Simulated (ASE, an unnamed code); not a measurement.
# Random fcc alloy of Ir and Pd (108 atoms) in motion, part 2 of 2

Aim: follow random fcc alloy of Ir and Pd (108 atoms) for a short time with forces from DFT, then look at structure and electrons in the last frame.

unnamed code; Kohn-Sham DFT, PBE, PAW (set soft_2), plane waves.

The cell: 40 Pd and 68 Ir. The host structure and its lattice constant were typed by rule, without a check against the phase diagram. The levels lack spin–orbit coupling.

So far. Step 2 (Dynamics started at 300 K): Over the second half of 110 fs the temperature averages 222 K, rising from about 201 to 251 K (means over the first and last quarter of that half). The conserved energy stays within 0.011 meV/atom, peak to peak. From first frame to last Ir has the largest mean square displacement, 0.014 Å² at the end; the farthest move is 0.23 Å. The mean temperature of 222 K lies well off the 300 K of the input, so the thermostat hasn't yet brought the run to equilibrium.

## (3) Local order late in the run

The g(r) is a mean over the second half; what follows it is taken at the last frame.

Density 18.6 g/cm³, 14.35 Å³ an atom.

Mean of 15 frames. Pair distribution functions g(r), in bins of 0.1 Å:

```
r (Å)  total  Ir-Ir  Ir-Pd  Pd-Pd
 2.35   0.00   0.00   0.00   0.00
 2.45   0.03   0.07   0.00   0.00
 2.55   0.75   1.59   0.19   0.23
 2.65   5.76   7.85   4.78   3.04
 2.75   9.13   7.74   9.56  11.70
 2.85   2.59   1.32   3.67   2.57
 2.95   0.18   0.10   0.22   0.26
 3.05   0.00   0.00   0.00   0.00
 3.15   0.00   0.00   0.00   0.00
 3.25   0.00   0.00   0.00   0.00
 3.35   0.00   0.00   0.00   0.00
 3.45   0.00   0.00   0.00   0.00
 3.55   0.00   0.00   0.00   0.00
 3.65   0.13   0.10   0.16   0.13
 3.75   1.02   0.87   1.10   1.16
 3.85   2.26   2.08   2.44   2.15
 3.95   1.00   0.96   1.16   0.56
 4.05   0.19   0.31   0.15   0.00
 4.15   0.01   0.03   0.00   0.00
 4.25   0.00   0.00   0.00   0.00
 4.35   0.00   0.00   0.00   0.00
 4.45   0.02   0.04   0.00   0.00
 4.55   0.70   0.92   0.63   0.32
 4.65   4.04   3.94   4.24   3.63
 4.75   5.52   4.99   5.72   6.39
 4.85   1.76   1.84   1.79   1.39
 4.95   0.24   0.35   0.21   0.01
 5.05   0.01   0.03   0.00   0.00
 5.15   0.00   0.00   0.00   0.00
 5.25   0.10   0.17   0.07   0.03
 5.35   1.07   1.17   1.03   0.89
 5.45   2.16   1.90   2.23   2.66
 5.55   1.08   1.15   0.97   1.25
 5.65   0.18   0.31   0.11   0.09
 5.75   0.01   0.01   0.01   0.00
 5.85   0.02   0.02   0.02   0.03
 5.95   0.66   0.85   0.57   0.43
 6.05   3.08   2.95   3.00   3.70
 6.15   2.92   2.87   2.88   3.23
 6.25   0.65   0.78   0.62   0.41
 6.35   0.03   0.05   0.02   0.01
 6.45   0.02   0.02   0.03   0.00
 6.55   0.31   0.34   0.30   0.30
 6.65   0.91   0.93   0.88   0.98
```

Bonds by pair of elements; cutoffs follow the first minimum of g(r), held within bounds set by covalent radii, and pairs that aren't listed don't count as bonded:

```
pair A-B  cutoff (Å)  bonds  mean length (Å)  spread (Å)  shortest (Å)  B about A  A about B
   Ir-Ir        3.23    255             2.70       0.072          2.53        7.5        7.5
   Ir-Pd        3.27    306             2.75       0.073          2.52        4.5       7.65
   Pd-Pd        3.27     87             2.74       0.064          2.58       4.35       4.35
```

How many atoms have how many bonded neighbours:

```
element  mean  12
     Ir    12  68
     Pd    12  40
```

First main peaks of g(r), for some of the pairs, lie near 2.70 Å (Ir-Ir), 2.74 Å (Ir-Pd) and 2.74 Å (Pd-Pd). With the cutoffs above, all Ir atoms have 12 and all Pd atoms have 12 bonded neighbours.

## (4) Single point at the last frame

The last frame is solved once more, with the analyses that the dynamics left out.

Input file input.yaml:

```yaml
crystal:
  lattice:
    - [11.5737, 0.0, 0.0]
    - [0.0, 11.5737, 0.0]
    - [0.0, 0.0, 11.5737]
  atoms:
    - { symbol: Pd, position: [0.00173, 0.0063, 0.00911] }
    - { symbol: Pd, position: [0.99799, 0.17401, 0.173] }
    - { symbol: Ir, position: [0.17539, 0.99638, 0.17836] }
    - { symbol: Pd, position: [0.17252, 0.16542, 0.99829] }
    - { symbol: Pd, position: [0.9977, 0.99519, 0.3362] }
    - { symbol: Pd, position: [0.00113, 0.17003, 0.50272] }
    - { symbol: Ir, position: [0.1634, 0.9994, 0.49963] }
    - { symbol: Ir, position: [0.17014, 0.16583, 0.3346] }
    - { symbol: Ir, position: [0.00283, 0.99127, 0.66605] }
    - { symbol: Pd, position: [0.99048, 0.16471, 0.83332] }
    - { symbol: Ir, position: [0.16885, 0.99912, 0.82761] }
    - { symbol: Ir, position: [0.16689, 0.16871, 0.66311] }
    - { symbol: Pd, position: [0.99812, 0.33441, 0.9994] }
    - { symbol: Ir, position: [0.00195, 0.50579, 0.17715] }
    - { symbol: Pd, position: [0.16543, 0.32808, 0.16598] }
    - { symbol: Pd, position: [0.15713, 0.49772, 0.99769] }
    - { symbol: Ir, position: [0.00144, 0.33802, 0.33488] }
    - { symbol: Pd, position: [0.99819, 0.50328, 0.49674] }
    - { symbol: Ir, position: [0.1819, 0.32461, 0.49285] }
    - { symbol: Ir, position: [0.1652, 0.50068, 0.32892] }
    - { symbol: Pd, position: [0.99744, 0.33457, 0.66799] }
    - { symbol: Ir, position: [0.99543, 0.49244, 0.83011] }
    - { symbol: Ir, position: [0.16973, 0.33668, 0.82379] }
    - { symbol: Pd, position: [0.16705, 0.49783, 0.65869] }
    - { symbol: Ir, position: [0.00172, 0.66852, 0.9977] }
    - { symbol: Ir, position: [5.0e-05, 0.83567, 0.16904] }
    - { symbol: Ir, position: [0.16466, 0.66506, 0.17313] }
    - { symbol: Pd, position: [0.16403, 0.8301, 0.00185] }
    - { symbol: Pd, position: [0.99231, 0.67364, 0.33614] }
    - { symbol: Ir, position: [0.99611, 0.83598, 0.50104] }
    - { symbol: Ir, position: [0.17576, 0.66565, 0.50047] }
    - { symbol: Ir, position: [0.17335, 0.8274, 0.3314] }
    - { symbol: Pd, position: [0.00028, 0.66551, 0.66203] }
    - { symbol: Ir, position: [0.99708, 0.84061, 0.83493] }
    - { symbol: Pd, position: [0.15932, 0.65918, 0.82481] }
    - { symbol: Ir, position: [0.16331, 0.82918, 0.65914] }
    - { symbol: Ir, position: [0.33091, 0.98753, 0.00306] }
    - { symbol: Ir, position: [0.33159, 0.16, 0.16657] }
    - { symbol: Pd, position: [0.49896, 0.99433, 0.16699] }
    - { symbol: Pd, position: [0.49018, 0.16908, 0.99766] }
    - { symbol: Ir, position: [0.33282, 0.00163, 0.33943] }
    - { symbol: Ir, position: [0.33787, 0.15802, 0.50064] }
    - { symbol: Ir, position: [0.50029, 0.99951, 0.50223] }
    - { symbol: Ir, position: [0.50188, 0.161, 0.34562] }
    - { symbol: Pd, position: [0.33445, 0.99811, 0.66066] }
    - { symbol: Ir, position: [0.32492, 0.16247, 0.82847] }
    - { symbol: Ir, position: [0.49516, 0.01038, 0.83756] }
    - { symbol: Ir, position: [0.49879, 0.16346, 0.67459] }
    - { symbol: Ir, position: [0.32144, 0.32438, 0.99012] }
    - { symbol: Pd, position: [0.33091, 0.49539, 0.16724] }
    - { symbol: Pd, position: [0.49489, 0.33052, 0.16703] }
    - { symbol: Pd, position: [0.49925, 0.49552, 0.00526] }
    - { symbol: Pd, position: [0.34127, 0.32998, 0.33195] }
    - { symbol: Ir, position: [0.33224, 0.49903, 0.49102] }
    - { symbol: Pd, position: [0.50425, 0.32579, 0.49508] }
    - { symbol: Ir, position: [0.50456, 0.50371, 0.33604] }
    - { symbol: Ir, position: [0.33013, 0.33517, 0.65956] }
    - { symbol: Ir, position: [0.33543, 0.49858, 0.82261] }
    - { symbol: Pd, position: [0.49883, 0.33422, 0.83257] }
    - { symbol: Ir, position: [0.50363, 0.50563, 0.66994] }
    - { symbol: Pd, position: [0.33003, 0.66292, 0.00313] }
    - { symbol: Ir, position: [0.33028, 0.83476, 0.16598] }
    - { symbol: Ir, position: [0.50395, 0.67188, 0.16998] }
    - { symbol: Ir, position: [0.4947, 0.8269, 0.00146] }
    - { symbol: Ir, position: [0.33281, 0.67242, 0.33464] }
    - { symbol: Ir, position: [0.32321, 0.83483, 0.50024] }
    - { symbol: Ir, position: [0.49908, 0.66116, 0.49942] }
    - { symbol: Pd, position: [0.49859, 0.83424, 0.33948] }
    - { symbol: Ir, position: [0.33884, 0.65745, 0.6564] }
    - { symbol: Pd, position: [0.33023, 0.82624, 0.83002] }
    - { symbol: Ir, position: [0.494, 0.65672, 0.84101] }
    - { symbol: Pd, position: [0.50316, 0.82923, 0.66621] }
    - { symbol: Pd, position: [0.66049, 0.99771, 0.00077] }
    - { symbol: Pd, position: [0.67125, 0.16731, 0.17043] }
    - { symbol: Pd, position: [0.82929, 0.00067, 0.16848] }
    - { symbol: Ir, position: [0.82779, 0.16935, 0.98926] }
    - { symbol: Pd, position: [0.66864, 0.99714, 0.3376] }
    - { symbol: Ir, position: [0.66791, 0.1672, 0.50487] }
    [... 24 atom lines left out ...]
    - { symbol: Ir, position: [0.82871, 0.66651, 0.49677] }
    - { symbol: Ir, position: [0.83139, 0.83446, 0.33289] }
    - { symbol: Pd, position: [0.66173, 0.66647, 0.66395] }
    - { symbol: Pd, position: [0.66599, 0.83383, 0.83388] }
    - { symbol: Pd, position: [0.83916, 0.67039, 0.835] }
    - { symbol: Ir, position: [0.83603, 0.84539, 0.66132] }
kpoints:
  mp_grid: { grid: [2, 2, 2] }
hamiltonian:
  xc: pbe
scf:
  occupations: { method: fermi_dirac, width: 0.1 }
output:
  forces: true
  stress: true
  populations: true
  dos:
    method: { smearing: { sigma: 0.08 } }
    de: 0.1
    projected: { site_lists: { Ir: [Ir], Pd: [Pd] } }
  eigenvalues: true
  write_density: true
  write_potential: true
  volumetric_format: npy
  elf: true
```

Run with:

```console
dft run input.yaml --threads 32 --pin off --max-ram 143360MiB --backend cuda --events-out ev --progress --plain --runs-dir out
```

Numbers of over 12 decimals in the logs are rounded to 6 here.

Output:

```text
[...]
GPU FFT provider: cuFFT
GPU libraries: cuBLAS 13.8.1, cuFFT 12.4.0, cuSOLVER 12.3.2
[...]
Crystal: 108 atoms, lattice volume = 1550.303 Å³
Basis set: ecut = 420 eV, 30551 PW (Γ), exchange–correlation on 160×160×160 points (8 copies of the dense FFT grid, shifted against one another)
Bands: 1126, of which v1, the nominal top of the filled ones, is band 938 counted from 1 (937 counted from 0)
Symmetry: 1 space group operations
[...]
k-points: 8
[...]
GPU buffer pool allocated for 512000 grid points (all kernels)
[...]
SCF iter   1: F=—  HF=-1090503.037359 eV  |F-HF|=—  |Δ(HF+E_count)|=         —  Δρ=1.12e-2  dr2=1.28e1  ethr=1.77e-3  ⟨swp⟩=5.0  Hψ=30651  notcnv=0  defer=592
[...]
SCF iter   9: F=-1090502.802620 eV  HF=-1090502.802620 eV  |F-HF|=3.35e-8  |Δ(HF+E_count)|=   5.26e-8  Δρ=7.94e-7  dr2=3.82e-8  ethr=5.33e-12  ⟨swp⟩=14.1  Hψ=70826  notcnv=0
SCF 1 converged in 9 iterations: F = -1090502.802620 eV  dr2 = 3.82e-8
[...]
SCF converged after 9 iterations
Free energy (F): -1090502.802620 eV
[...]
Internal energy: -1090498.558249 eV  (E = F + TS)
E sigma→0 (E₀):  -1090500.680435 eV
Entropy (-TS):   -4.244371 eV (-39.300 meV/atom)
Fermi energy:    23.651524 eV
[...]
--- Forces (eV/Å), atoms counted from 1 ---
[... 108 lines of forces left out ...]
  max |Σ_I F_I| component: 2.23e-5 eV/Å
--- Stress (GPa, compression-positive) ---
       10.239145      -0.262904       0.188782
       -0.262904      10.088239       0.016908
        0.188782       0.016908      10.331135
  P = ⅓ Tr σ = 10.2195 GPa (102.195 kbar)
--- Band table (eV; the first three rows and the last of 8) ---
--- Löwdin populations: 108 sites ---
  site symbol       q [e]
[... 108 lines, one an atom, left out ...]
  spilling = 0.015705 (of n_electrons = 1876.000000)
```

Run time: 5.9 s. Hardware: 1 × NVIDIA GB200 with 32 threads of Arm Neoverse V2, shared host; peak memory 5.8 GiB; 39 s of CPU time.

That memory is the host's; the program planned up to 60.3 GiB on the GPU.

Read from the output:

| Quantity | Value |
| --- | --- |
| free energy | -1090502.8026 eV |
| free energy per atom | -10097.2482 eV/atom |
| SCF cycles | 9 |
| pressure | 10.22 GPa |
| r.m.s. force component | 0.601 eV/Å |
| longest force | 2.262 eV/Å |
| Fermi energy | 23.65 eV |
| levels partly filled by over 2 per cent | 393 |
| spilling of the projection | 0.01571 |

Length of the force by element:

```
element  coordination  atoms  mean length of the force (eV/Å)  spread  least  most
     Ir           all     68                            0.996   0.467  0.142  2.26
     Pd           all     40                            0.827   0.428  0.132  1.78
```

Density of states as counts of states in windows of 1 eV (from the Fermi level), total and some projections:

```
from (eV)  to (eV)  total  Ir d  Pd d  Ir s
      -14      -11    0.0   0.0   0.0   0.0
      -11      -10    0.2   0.0   0.0   0.2
      -10       -9    5.3   0.1   0.0   5.0
       -9       -8   11.8   0.9   0.3  10.1
       -8       -7   36.7  15.5   4.2  16.1
       -7       -6  109.1  68.2  21.8  16.4
       -6       -5  128.5  74.4  45.1   5.0
       -5       -4  138.9  70.3  60.9   4.0
       -4       -3  192.8  96.2  84.1   6.1
       -3       -2  135.4  64.9  60.3   4.5
       -2       -1  134.6  71.6  53.5   3.9
       -1        0  119.8  74.2  37.7   3.5
        0        1  118.1  87.3  22.3   4.0
        1        2   39.4  25.0   3.2   5.2
        2        3   32.3   9.6   2.1   8.5
        3        4   23.8   4.8   0.8   3.8
        4        5   22.5   3.3   0.6   4.8
```

The curve was stored every 0.100 eV, coarse against its broadening of 0.08 eV, so these counts are rough.

The stored curve holds about 1013 of the 1876 electrons; the rest, give or take the few that broadening carries across the Fermi level, lie in deeper levels below its range.

Not all projections were asked for or kept, so they needn't add up to the total.

The levels nearest the highest filled one (over half full), pooled over k-points and spins:

```
level less the highest filled one (eV)  occupation
                               -0.0046        1.02
                               -0.0041        1.02
                               -0.0038        1.02
                                -0.001        1.01
                               -7.0e-4        1.01
                                     0        1.00
                                0.0023       0.991
                                0.0025       0.989
                                0.0035       0.985
                                0.0069       0.968
                                0.0096       0.954
                                0.0115       0.944
```

Within 0.4 eV of the Fermi level the largest share is Ir d (69 % of the projected weight).

The surroundings of Ir80, picked at random, nearest first, numbered as they follow in the input and with coordinates relative to it.

```
atom      x      y      z  distance (Å)  bonds     Fx     Fy  Fz (eV/Å)
Ir80   0.00   0.00   0.00          0.00     12   0.34  -0.98      -0.60
Ir91  -0.13   1.88   1.79          2.60     12   1.99  -0.75       0.78
Ir89  -1.86   1.82  -0.09          2.60     12  -0.92   0.28      -0.85
Ir78  -1.90  -0.12   1.87          2.67     12   0.12  -0.17      -0.13
Ir87   0.05   1.87  -1.92          2.68     12  -0.41  -0.66      -1.52
 Pd6   1.96  -0.09   1.85          2.69     12  -0.26  -0.04      -0.41
Ir79  -0.05  -2.02   1.79          2.70     12   1.01   0.02       0.34
Ir17   1.96   1.86  -0.10          2.70     12   0.51  -0.40       0.35
Pd74  -1.86  -0.12  -2.00          2.73     12  -0.43   0.42      -0.23
 Pd2   1.92  -0.04  -1.97          2.75     12  -0.29  -1.04      -0.18
Pd77  -1.89  -2.09  -0.07          2.82     12  -0.42   0.22      -0.44
 Pd5   1.92  -2.11  -0.08          2.85     12   0.17   0.86      -0.39
Pd75  -0.03  -2.05  -2.02          2.88     12   0.50   0.33      -0.22
```

The column of bonds counts only the pairs Ir-Ir within 3.23 Å, Ir-Pd within 3.27 Å, Pd-Pd within 3.27 Å; other neighbours, such as metal atoms beside each other in a compound, aren't counted, and periodic images can show an atom twice.

## (5) A run with a doubtful setting

A doubtful change is made on purpose, to see how the program answers.

This step: Kohn-Sham DFT, PBE, PAW (set soft_2), localised support functions (low), truncated density matrix (unnamed code).

input.yaml, the sections that differ from step 4:

```yaml
scf:
  occupations: { method: fermi_dirac, width: 0.1 }
  eigensolver:
    kind:
      support_functions: { accuracy: low, density_matrix: { truncated: {} } }
  max_iter: 75
output:
  forces: true
# crystal, kpoints, hamiltonian: as in step 4
```

Output:

```text
Error: scf.eigensolver.kind.support_functions.density_matrix.truncated without kpoints.mp_grid.grid: [1, 1, 1] (or any other sampling of one point, a kspacing among them) — a truncated density matrix serves the zone centre alone; use one unshifted k-point, or density_matrix: full
```

Elapsed: 0.02 s, on 32 threads; peak memory 0.11 GiB.

The run ended with an error.

The program's message: “Error: scf.eigensolver.kind.support_functions.density_matrix.truncated without kpoints.mp_grid.grid: [1, 1, 1] (or any other sampling of one point, a kspacing among them) — a truncated density matrix …”

The change made on purpose: support_functions.density_matrix.truncated = {}. The program stopped for the reason that it gives.

## (6) Summary of results

| Quantity | Value |
| --- | --- |
| mean temperature, second half | 221.5 K |
| temperature swing, second half | 19.88 K |
| slope of the conserved energy against time, by least squares | 0.0525 meV/atom/ps |
| free energy per atom | -10097.2482 eV/atom |
| density | 18.56 g/cm³ |
| pressure | 10.22 GPa |
| r.m.s. force component | 0.601 eV/Å |
| wall time of the 2 DFT runs | 30 s |

**Reading.** Over the second half of 110 fs the temperature averages 222 K, rising from about 201 to 251 K (means over the first and last quarter of that half). The conserved energy stays within 0.011 meV/atom, peak to peak. The mean temperature of 222 K lies well off the 300 K of the input, so the thermostat hasn't yet brought the run to equilibrium. The run spans 0.11 ps, too short for its means to be equilibrium values. With the cutoffs above, all Ir atoms have 12 and all Pd atoms have 12 bonded neighbours. 393 levels are partly filled, by over 2 % (on the run's k-points), as in a metal.

Caveats: The dynamics ran on a 1×1×1 mesh and the single point on 2×2×2, so their forces and energies differ by that too. The pressure of 10 GPa is that of one thermal frame at a volume set beforehand, without the kinetic term.

[Logs are printed without paths, hosts, clocks, repeated set-up lines and the standing remarks that a program may print on its own settings, such as how far it seeks lower states.]

[Hosts, paths, dates, database ids (printed as entryN), source tags and the programs' standing remarks are cut or masked in the printed files.]
